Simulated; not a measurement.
# Ionisation potential and electron affinity of GeSO (1T monolayer (Janus))

How far do hybrids and GW move each band edge of GeSO (1T monolayer (Janus)) on an absolute scale?

Calculated with an electronic-structure code; density functionals and G0W0, plane waves, PAW, Coulomb interaction cut off across the vacuum.

### Step 1. Set-up

The cell holds 3 atoms: 1 Ge, 1 O and 1 S. Its edges and angles: a = 3.124 Å, b = 3.124 Å, c = 27.900 Å, α = 90.0°, β = 90.0°, γ = 120.0°. Vacuum lies along c.

The structure was relaxed with LDA. The runs that relaxed it are not among those shown. The Coulomb interaction is cut off across the vacuum.

### Step 2. LDA, 9×9×1 mesh

The cheap functional maps the bands first; the places of the edges decide which points the dearer methods must see.

This step: DFT, LDA, plane waves, PAW; PAW set soft_1.

Contents of input.yaml:

```yaml
crystal:
  lattice:
    - [3.1242280959, 0.0, 0.0]
    - [-1.5621140479, 2.7056608982, 0.0]
    - [0.0, 0.0, 27.9]
  atoms:
    - { symbol: Ge, position: [0.0, 0.0, 0.5092491062] }
    - { symbol: O, position: [0.3333333333, 0.6666666667, 0.5417298871] }
    - { symbol: S, position: [0.6666666667, 0.3333333333, 0.4582701129] }
  periodic: [true, true, false]
kpoints:
  mp_grid: { grid: [9, 9, 1] }
  band_path:
    path:
      - [0, 0, 0]
      - [0.5, 0, 0]
      - [0.3333333333333, 0.3333333333333, 0]
      - [0, 0, 0]
    npoints: 10
hamiltonian:
  xc: lda
  pseudopotentials: { kind: paw, paw: { folder: soft_1 }, xc_functional: pbe }
scf:
  occupations: { method: fermi_dirac, width: 0.02 }
  n_extra_bands: 5
output:
  eigenvalues: true
  forces: true
  stress: true
  write_density: true
  write_potential: true
  elf: true
  volumetric_format: npy
```

Run with:

```bash
$ dft run input.yaml --threads 4 --pin off --max-ram 17510MiB --backend cpu --events-out ev --progress --plain --runs-dir out
```

Numbers of over 12 decimals in the logs are rounded to 6 here.

The program printed:

```text
scf.n_extra_bands = 5 over 13 filled bands (N_el = 26.0): the run solves 18 bands
Engine: dft, aarch64-unknown-linux-gnu
Pseudopotentials: kind: paw
Pseudopotential: Ge, paw, valence charge 14, recommended cutoff 420 eV (normal), soft_1/Ge.paw
Pseudopotential: O, paw, valence charge 6, recommended cutoff 420 eV (normal), soft_1/O.paw
Pseudopotential: S, paw, valence charge 6, recommended cutoff 420 eV (normal), soft_1/S.paw
Functional definition: SPW92
  exchange = slater_x
  correlation = pw_c
Crystal: 3 atoms, lattice volume = 235.842 Å³
Basis set: ecut = 420 eV, 4569 PW (Γ)
Bands: 18, of which v1, the nominal top of the filled ones, is band 13 counted from 1 (12 counted from 0)
Symmetry: 6 space group operations
Space group: P3m1 (ITA 156), of the structure as read, at distance tolerance 6.2e-5 Å
k-points: 12 of 81 (time reversal used)
Non-local potential: Ge, projectors of the file, l = 0: 2, l = 1: 2, l = 2: 3, l = 3: 1
Non-local potential: O, projectors of the file, l = 0: 2, l = 1: 2, l = 2: 1
Non-local potential: S, projectors of the file, l = 0: 2, l = 1: 2, l = 2: 1
PAW form: soft (Blöchl's): semilocal exchange-correlation on the pseudo side does not see the compensation charge
PAW frozen core: Ge, regenerated for the run's functional, and the local potential with it (the file was generated under x = pbe(κ = 0.804, μ = 0.219515), c = pbe(β = 0.066725))
PAW frozen core: O, regenerated for the run's functional, and the local potential with it (the file was generated under x = pbe(κ = 0.804, μ = 0.219515), c = pbe(β = 0.066725))
PAW frozen core: S, regenerated for the run's functional, and the local potential with it (the file was generated under x = pbe(κ = 0.804, μ = 0.219515), c = pbe(β = 0.066725))
PAW one-centre angular grid: Ge, 590 points (default); XC on 64 Gauss nodes
PAW one-centre angular grid: O, 110 points (default); XC on 64 Gauss nodes
PAW one-centre angular grid: S, 110 points (default); XC on 64 Gauss nodes
Initial density: superposition of atomic densities (neutral atoms: chi_scale 0, normalization atom)
Initial wavefunctions: pseudopotential atomic-orbital guess
Functional: x = slater, c = lda
SCF iter   1: F=—  HF=-5641.167676 eV  |F-HF|=—  |Δ(HF+E_count)|=         —  Δρ=4.60e-2  dr2=5.11e0  ethr=3.10e-3  ⟨swp⟩=15.8  Hψ=2223  notcnv=0
preconditioner: auto → none  [insulator: Δε(μ)=1.014 eV  Ē_g=19.723 eV  σ=0.020 eV  W_gap=1.00  n_scr=16 (ndim 8)  ℏωp=12.3 eV  f_vac=0.783  D(μ)=0.00/eV (n_scr^D=0)  ε∞_Penn≈1.4]
SCF iter   2: F=—  HF=-5641.366802 eV  |F-HF|=—  |Δ(HF+E_count)|=   1.99e-1  Δρ=5.37e-2  dr2=1.22e1  ethr=3.10e-3  ⟨swp⟩=6.0  Hψ=795  notcnv=0  defer=11  recentre
SCF iter   3: F=—  HF=-5640.269176 eV  |F-HF|=—  |Δ(HF+E_count)|=    1.10e0  Δρ=2.26e-2  dr2=3.03e0  ethr=3.10e-3  ⟨swp⟩=5.6  Hψ=677  notcnv=0  defer=12
SCF iter   4: F=—  HF=-5639.852443 eV  |F-HF|=—  |Δ(HF+E_count)|=   4.17e-1  Δρ=9.54e-3  dr2=9.28e-2  ethr=3.10e-3  ⟨swp⟩=4.2  Hψ=470  notcnv=0  defer=9
SCF iter   5: F=—  HF=-5639.841278 eV  |F-HF|=—  |Δ(HF+E_count)|=   1.12e-2  Δρ=3.71e-3  dr2=2.94e-2  ethr=3.57e-4  ⟨swp⟩=3.8  Hψ=584  notcnv=0  defer=11
SCF iter   6: F=—  HF=-5639.836247 eV  |F-HF|=—  |Δ(HF+E_count)|=   5.03e-3  Δρ=5.54e-4  dr2=4.67e-4  ethr=1.13e-4  ⟨swp⟩=3.9  Hψ=417  notcnv=0  defer=11
SCF iter   7: F=—  HF=-5639.836217 eV  |F-HF|=—  |Δ(HF+E_count)|=   2.96e-5  Δρ=1.38e-4  dr2=4.13e-5  ethr=1.80e-6  ⟨swp⟩=3.5  Hψ=495  notcnv=0  defer=11
SCF iter   8: F=—  HF=-5639.836219 eV  |F-HF|=—  |Δ(HF+E_count)|=   1.50e-6  Δρ=9.73e-5  dr2=2.22e-5  ethr=1.59e-7  ⟨swp⟩=2.8  Hψ=409  notcnv=0  defer=11
SCF iter   9: F=—  HF=-5639.836212 eV  |F-HF|=—  |Δ(HF+E_count)|=   6.42e-6  Δρ=2.32e-5  dr2=1.54e-6  ethr=8.53e-8  ⟨swp⟩=2.7  Hψ=412  notcnv=0  defer=11
SCF iter  10: F=-5639.836212 eV  HF=-5639.836212 eV  |F-HF|=3.06e-8  |Δ(HF+E_count)|=   4.60e-7  Δρ=4.63e-6  dr2=3.55e-8  ethr=3.85e-10  ⟨swp⟩=26.3  Hψ=2715  notcnv=0
SCF 1 converged in 10 iterations: F = -5639.836212 eV  dr2 = 3.55e-8
[...]
NSCF: frozen V_eff on 31 k-points
WARN: The output density's exchange-correlation potential varies sharply where the density is thin. Do not read a vacuum level from v_tot or v_xc, or from such a field of the output density. On a cell that repeats whose density bears no net charge and no dipole along the vacuum's axis use v_es (v_loc + v_h of the components); under efield.dipole_correction with no amplitude use v_es + v_field, which holds any externa [...]
SCF converged after 10 iterations
Free energy (F): -5639.836212 eV
Harris-Foulkes:  -5639.836212 eV  (|F-HF|=3.06e-8)
Internal energy: -5639.836212 eV  (E = F + TS)
E sigma→0 (E₀):  -5639.836212 eV
Entropy (-TS):   -0.000000 eV (-0.000 meV/atom)
Fermi energy:    -5.847239 eV
--- Per-component energies (eV) ---
  E_band       = -530.392695
  E_kinetic    = 368.489332
  E_local      = -45205.200720  (includes V_loc(G=0)·N_el)
  E_nonlocal   = 317.076665
  E_hartree    = 22294.386411
  E_xc         = -229.191280
  E_vxc        = -238.339221  (∫ρ·V_xc dr)
  E_paw        = -2669.542595  (= ΣΔE_a)
  E_vpaw       = -361.186931  (= ΣTr[D̂ρ^β])
  E_aug_tail   = 0.000781  (compensation charges beyond the density's cutoff)
  E_ewald      = 19481.986748
  E_core_change = 2.158446  (= ΣΔE_core)
  E_smearing   = -0.000000  (= −TS)
  E_closure    = -0.000000  (closes the sum)
  Σ components = -5639.836212   (vs F -5639.836212, Δ=0.00e0)
--- Forces (eV/Å), atoms counted from 1 ---
  atom   1  Ge     0.00000000     0.00000000     0.00005315
  atom   2  O     -0.00000000    -0.00000000    -0.00022175
  atom   3  S      0.00000000     0.00000000     0.00007343
  max |Σ_I F_I| component: 9.52e-5 eV/Å
--- 2D stress c σ (N/m, compression-positive) ---
        0.025282       0.000000       0.000000
        0.000000       0.025282       0.000000
        0.000000       0.000000       0.000000
  P = ½ c Tr σ = 0.0253 N/m
--- Band table (eV; the first three rows and the last of 12) ---
  k-point 0: bands = [... 9 lower, -9.7955, -8.5523, -6.0859, -6.0859, -5.6224, -1.0449 (-1.0453°), -0.7130, 0.0028, ... 1 higher]
  k-point 1: bands = [... 9 lower, -9.9732, -8.4146, -7.2624, -6.2831, -5.0075, -1.1474 (-1.1474°), -0.6330 (-0.6353°), 0.3030, ... 1 higher]
  k-point 2: bands = [... 9 lower, -10.3926, -9.1037, -8.2200, -6.6924, -4.1944, -1.9423, -0.0937 (-0.0943°), 0.9235, ... 1 higher]
  k-point 11: bands = [... 9 lower, -11.8598, -11.4340, -8.4844, -7.8347, -3.7753, -0.6154, 0.6896, 1.5596, ... 1 higher]
  ° read free of the cell's end (the report's vacuum.weakly_bound_levels)
```

The job ended after 4 s (4 threads of Arm Neoverse V1, shared host; peak memory 0.46 GiB).

The column dr2 measures how far the density is from self-consistency, as an energy; F and HF (Harris–Foulkes) agree once it is small.

This step gave:

| Quantity | Value |
| --- | --- |
| filled bands | 13 |
| gap | 0.4636 eV |
| valence top at | Γ |
| conduction bottom at | Γ |
| least direct gap | 0.4635 eV |
| cell height | 27.9 Å |
| thickness between outer atoms | 2.329 Å |
| ionisation potential (top face) | 6.488 eV |
| electron affinity (top face) | 6.025 eV |

The gap is direct, at Γ.

The planar mean of the electrostatic potential energy by height above the sheet's middle:

| height above the sheet's middle (Å) | planar mean of the electrostatic potential energy (eV) |
| --- | --- |
| -8.0 | -0.402 |
| -7.5 | -0.402 |
| -7.0 | -0.402 |
| -6.5 | -0.402 |
| -6.0 | -0.402 |
| -5.5 | -0.403 |
| -5.0 | -0.403 |
| -4.5 | -0.404 |
| -4.0 | -0.408 |
| -3.5 | -0.432 |
| -3.0 | -0.556 |
| -2.5 | -1.18 |
| -2.0 | -4.30 |
| -1.5 | -12.9 |
| -1.0 | -15.3 |
| -0.5 | -13.3 |
| 0.0 | -14.0 |
| 0.5 | -14.9 |
| 1.0 | -15.6 |
| 1.5 | -8.16 |
| 2.0 | -0.971 |
| 2.5 | 0.174 |
| 3.0 | 0.362 |
| 3.5 | 0.395 |
| 4.0 | 0.401 |
| 4.5 | 0.402 |
| 5.0 | 0.402 |
| 5.5 | 0.402 |
| 6.0 | 0.402 |
| 6.5 | 0.402 |
| 7.0 | 0.402 |
| 7.5 | 0.402 |
| 8.0 | 0.402 |

### Step 3. r2SCAN, 9×9×1 mesh

r2SCAN sits between gradient functionals and hybrids in what it does to gaps, at little more than semilocal cost.

This step: DFT, r2SCAN, plane waves, PAW; PAW set soft_1.

Contents of input.yaml:

```yaml
crystal:
  lattice:
    - [3.1242280959, 0.0, 0.0]
    - [-1.5621140479, 2.7056608982, 0.0]
    - [0.0, 0.0, 27.9]
  atoms:
    - { symbol: Ge, position: [0.0, 0.0, 0.5092491062] }
    - { symbol: O, position: [0.3333333333, 0.6666666667, 0.5417298871] }
    - { symbol: S, position: [0.6666666667, 0.3333333333, 0.4582701129] }
  periodic: [true, true, false]
kpoints:
  mp_grid: { grid: [9, 9, 1] }
  band_path:
    path: [[0.0, 0.0, 0.0], [0.5, 0.0, 0.0], [0.3333333333, 0.3333333333, 0.0]]
    npoints: 1
hamiltonian:
  xc: r2scan
  pseudopotentials: { kind: paw, paw: { folder: soft_1 } }
scf:
  occupations: { method: fixed }
  n_extra_bands: 5
output:
  eigenvalues: true
  forces: true
  stress: true
```

The program printed:

```text
[...]
Crystal: 3 atoms, lattice volume = 235.842 Å³
Basis set: ecut = 500 eV, 5957 PW (Γ), exchange–correlation on 96×96×864 points (64 copies of the dense FFT grid, shifted against one another)
Bands: 18, of which v1, the nominal top of the filled ones, is band 13 counted from 1 (12 counted from 0)
Symmetry: 6 space group operations
[...]
k-points: 12 of 81 (time reversal used)
[...]
SCF iter   1: F=—  HF=-5777.627402 eV  |F-HF|=—  |Δ(HF+E_count)|=         —  Δρ=4.86e-2  dr2=5.56e0  dr2_τ=3.43e-1  ethr=3.10e-3  ⟨swp⟩=8.8  Hψ=1339  notcnv=0  defer=36
[...]
SCF iter  10: F=-5776.573057 eV  HF=-5776.573057 eV  |F-HF|=4.33e-9  |Δ(HF+E_count)|=   8.93e-8  Δρ=2.10e-6  dr2=1.19e-8  dr2_τ=6.82e-10  ethr=3.85e-10  ⟨swp⟩=23.7  Hψ=2298  notcnv=0
SCF 1 converged in 10 iterations: F = -5776.573057 eV  dr2 = 1.19e-8
[...]
NSCF: frozen V_eff on 3 k-points
SCF converged after 10 iterations
Free energy (F): -5776.573057 eV
[...]
Internal energy: -5776.573057 eV  (E = F + TS)
E sigma→0 (E₀):  -5776.573057 eV
Fermi energy:    -6.081863 eV
[...]
--- Forces (eV/Å), atoms counted from 1 ---
  atom   1  Ge     0.00000000     0.00000000    -0.07902963
  atom   2  O     -0.00000000     0.00000000     0.16322870
  atom   3  S      0.00000000     0.00000000    -0.08421979
  max |Σ_I F_I| component: 2.07e-5 eV/Å
--- 2D stress c σ (N/m, compression-positive) ---
        2.021387       0.000000       0.000000
        0.000000       2.021387       0.000000
        0.000000       0.000000       0.000000
  P = ½ c Tr σ = 2.0214 N/m
--- Band table (eV; the first three rows and the last of 12) ---
  k-point 0: bands = [... 9 lower, -9.9138, -8.6616, -6.0819, -6.0819, -5.1069, -0.3756 (-0.4034°), -0.1058, 0.3418, ... 1 higher]
  k-point 1: bands = [... 9 lower, -10.0913, -8.5288, -7.2469, -6.2850, -4.4968, -0.5186 (-0.5188°), -0.1121 (-0.1426°), 0.5835, ... 1 higher]
  k-point 2: bands = [... 9 lower, -10.5123, -9.1460, -8.3382, -6.7100, -3.6614, -1.3102 (-1.3102°), 0.5126 (0.5025°), 1.2257, ... 1 higher]
  k-point 11: bands = [... 9 lower, -12.0058, -11.5479, -8.6026, -7.9142, -3.2306, 0.0095, 1.5170, 2.3914, ... 1 higher]
  ° read free of the cell's end (the report's vacuum.weakly_bound_levels)
```

It took 6.5 s on 4 threads; peak memory 0.89 GiB; 24 s of CPU time.

This step gave:

| Item | Value |
| --- | --- |
| gap | 0.9750 eV |
| valence top at | Γ |
| conduction bottom at | Γ |
| least direct gap | 0.9750 eV |
| cell height | 27.9 Å |
| thickness between outer atoms | 2.329 Å |
| ionisation potential (top face) | 6.411 eV |
| electron affinity (top face) | 5.436 eV |

The gap stands +0.51 eV against LDA.

### Step 4. HSE06, 6×6×1 mesh

The screened hybrid is the usual rung above semilocal functionals: a quarter of exact exchange, cut off beyond a few ångström.

This step: DFT, HSE06, plane waves, PAW; PAW set soft_1.

input.yaml, as its differences from that of step 3:

```diff
@@ -11,3 +11,3 @@
 kpoints:
-  mp_grid: { grid: [9, 9, 1] }
+  mp_grid: { grid: [6, 6, 1] }
   band_path:
@@ -16,3 +16,3 @@
 hamiltonian:
-  xc: r2scan
+  xc: hse06
   pseudopotentials: { kind: paw, paw: { folder: soft_1 } }
@@ -21,5 +21,8 @@
   n_extra_bands: 5
+  convergence: { dr2_threshold: 1.0e-10 }
 output:
   eigenvalues: true
-  forces: true
-  stress: true
+  write_density: true
+  write_potential: true
+  elf: true
+  volumetric_format: npy
```

The program printed:

```text
[...]
davidson cushion auto → on  (no smearing: the cushion is to keep the highest requested band from converging to the state above it; pin scf.eigensolver.cushion to override)
Crystal: 3 atoms, lattice volume = 235.842 Å³
Basis set: ecut = 420 eV, 4569 PW (Γ)
Bands: 18, of which v1, the nominal top of the filled ones, is band 13 counted from 1 (12 counted from 0)
Symmetry: 6 space group operations
[...]
k-points: 7 of 36 (time reversal used)
[...]
k-point 0: bands = [... 9 lower, -10.5734, -9.3909, -6.4321, -6.4321, -4.8790, -0.6259, 0.0412, 0.1671, ... 1 higher]
  k-point 1: bands = [... 9 lower, -10.9635, -9.1270, -8.6878, -6.8586, -3.7005, -0.7462, -0.0573, 0.7084, ... 1 higher]
  k-point 2: bands = [... 9 lower, -11.6595, -10.7195, -8.8463, -7.5071, -3.7719, -0.6901, 0.7782, 2.0021, ... 1 higher]
  k-point 6: bands = [... 9 lower, -12.8785, -12.2532, -9.3261, -8.3697, -2.8299, 0.3156, 1.9377, 2.6924, ... 1 higher]
  the weakly bound empty levels are not read free of the cell's end (exact_exchange)
[key lines of the parts left out:]
Free energy (F): -5764.784700 eV
Fermi energy:    -6.432053 eV
```

Wall time 40 s (4 threads); peak memory 2.6 GiB; 2.5 min of CPU time.

This step gave:

| Property | Result |
| --- | --- |
| gap | 1.553 eV |
| valence top at | Γ |
| conduction bottom at | Γ |
| least direct gap | 1.553 eV |
| ionisation potential (top face) | 6.782 eV |
| electron affinity (top face) | 5.229 eV |

The gap stands +1.09 eV against LDA.

### Step 5. PBE0, 6×6×1 mesh

PBE0 differs from HSE06 by long-range exchange, so the pair shows what that tail is worth.

This step: DFT, PBE0, plane waves, PAW; PAW set soft_1.

input.yaml, as its differences from that of step 4:

```diff
@@ -16,3 +16,3 @@
 hamiltonian:
-  xc: hse06
+  xc: pbe0
   pseudopotentials: { kind: paw, paw: { folder: soft_1 } }
@@ -21,8 +21,3 @@
   n_extra_bands: 5
-  convergence: { dr2_threshold: 1.0e-10 }
 output:
   eigenvalues: true
-  write_density: true
-  write_potential: true
-  elf: true
-  volumetric_format: npy
```

The program printed:

```text
[...]
Crystal: 3 atoms, lattice volume = 235.842 Å³
Basis set: ecut = 420 eV, 4569 PW (Γ)
Bands: 18, of which v1, the nominal top of the filled ones, is band 13 counted from 1 (12 counted from 0)
Symmetry: 6 space group operations
[...]
k-points: 7 of 36 (time reversal used)
[...]
k-point 0: bands = [... 9 lower, -10.9609, -9.7964, -6.8037, -6.8037, -4.5421, -0.4396, 0.2786, 0.3699, ... 1 higher]
  k-point 1: bands = [... 9 lower, -11.3562, -9.5288, -9.0821, -7.2320, -3.3452, -0.3993, 0.1486, 0.8434, ... 1 higher]
  k-point 2: bands = [... 9 lower, -12.0574, -11.1307, -9.2442, -7.8859, -3.4179, -0.3288, 1.1183, 2.1536, ... 1 higher]
  k-point 6: bands = [... 9 lower, -13.3029, -12.6689, -9.7309, -8.7580, -2.4583, 0.6860, 2.3202, 3.0756, ... 1 higher]
  the weakly bound empty levels are not read free of the cell's end (exact_exchange)
[key lines of the parts left out:]
Free energy (F): -5765.060851 eV
Fermi energy:    -6.803717 eV
```

The job ended after 38 s (4 threads; peak memory 2.7 GiB).

Numbers from this step:

```yaml
gap: 2.262 eV
valence_top_at: Γ
conduction_bottom_at: Γ
least_direct_gap: 2.262 eV
ionisation_potential_top_face: 7.158 eV
electron_affinity_top_face: 4.896 eV
```

The gap stands +1.80 eV against LDA.

### Step 6. G0W0@LDA, 88 bands, 6×6×1 mesh

Now the one-shot GW correction: screening in the RPA, then the self-energy of the levels asked for. This step takes PAW set soft_1 files.

This step: G0W0 on LDA, plane waves, PAW; PAW set soft_1.

Contents of input.yaml:

```yaml
crystal:
  lattice:
    - [3.1242280959, 0.0, 0.0]
    - [-1.5621140479, 2.7056608982, 0.0]
    - [0.0, 0.0, 27.9]
  atoms:
    - { symbol: Ge, position: [0.0, 0.0, 0.5092491062] }
    - { symbol: O, position: [0.3333333333, 0.6666666667, 0.5417298871] }
    - { symbol: S, position: [0.6666666667, 0.3333333333, 0.4582701129] }
  periodic: [true, true, false]
kpoints:
  mp_grid: { grid: [6, 6, 1] }
hamiltonian:
  xc: lda
  pseudopotentials: { kind: paw, paw: { folder: soft_1 }, xc_functional: pbe }
scf:
  occupations: { method: fixed }
gw:
  n_empty_bands: 75
  ecut_chi: 27.0
  qp_bands: [v2, c2]
  qp_kpoints: band_edges
  screening: { model: contour_deformation }
```

The program printed:

```text
[...]
Crystal: 3 atoms, lattice volume = 235.842 Å³
Basis set: ecut = 420 eV, 4569 PW (Γ)
Bands: 17, of which v1, the nominal top of the filled ones, is band 13 counted from 1 (12 counted from 0)
Symmetry: 6 space group operations
[...]
k-points: 7 of 36 (time reversal used)
[...]
2    15     -1.6205    -9.1609    -3.8234   -14.5426  0.6259    -0.4120    -0.0622  root ?
[...]
6    12     -8.4780   -23.2534     4.5472   -18.4227  0.5837    -8.8141    -8.7615  root ?
     6    13     -7.8250   -20.2470     3.0302   -17.1304  0.5990    -7.9139    -7.9114  root ?
     6    14     -3.7688   -12.9227    -3.4259   -18.0696  0.6051    -2.3727    -2.0479  root ?
     6    15     -0.6089    -9.0080    -3.8308   -14.4090  0.6485     0.6530     0.9612  root ?
[key lines of the parts left out:]
SCF converged after 10 iterations
Free energy (F): -5639.820503 eV
Fermi energy:    -6.071167 eV
```

The job ended after 12 s (4 threads; peak memory 0.69 GiB; 43 s of CPU time).

This step gave:

```yaml
bands_summed: 88
plane_waves_in_the_screening_matrix: 89
g0w0_gap_on_the_mesh: 1.809 eV
k_of_the_valence_top: 0, 0, 0
k_of_the_conduction_bottom: 0, 0, 0
starting_gap_on_the_mesh: 0.4532 eV
least_direct_g0w0_gap_on_the_computed_points: 1.809 eV
```

The gap on the mesh goes from 0.45 eV to 1.81 eV, a correction of +1.36 eV. The program marks an edge row as in doubt. Between the two edge states, bare exchange in place of the xc potential would open the gap by 6.47 eV, and correlation takes back 5.11 eV.

(Continued in part 2 of 2.)

[Paths, hosts, dates, memory and timing lines, banners, echoed tables and standing remarks are left out of the program output.]

[Logs are printed without paths, hosts, clocks, repeated set-up lines and the standing remarks that a program may print on its own settings, such as how far it seeks lower states.]

[Runs of the session that timed out or met a known fault of the program may be left out.]

[Cells called generated may have been cut or substituted from an entry of the Crystallography Open Database or the Materials Project.]

[Hosts, paths, dates, database ids (printed as entryN), source tags and the programs' standing remarks are cut or masked in the printed files.]
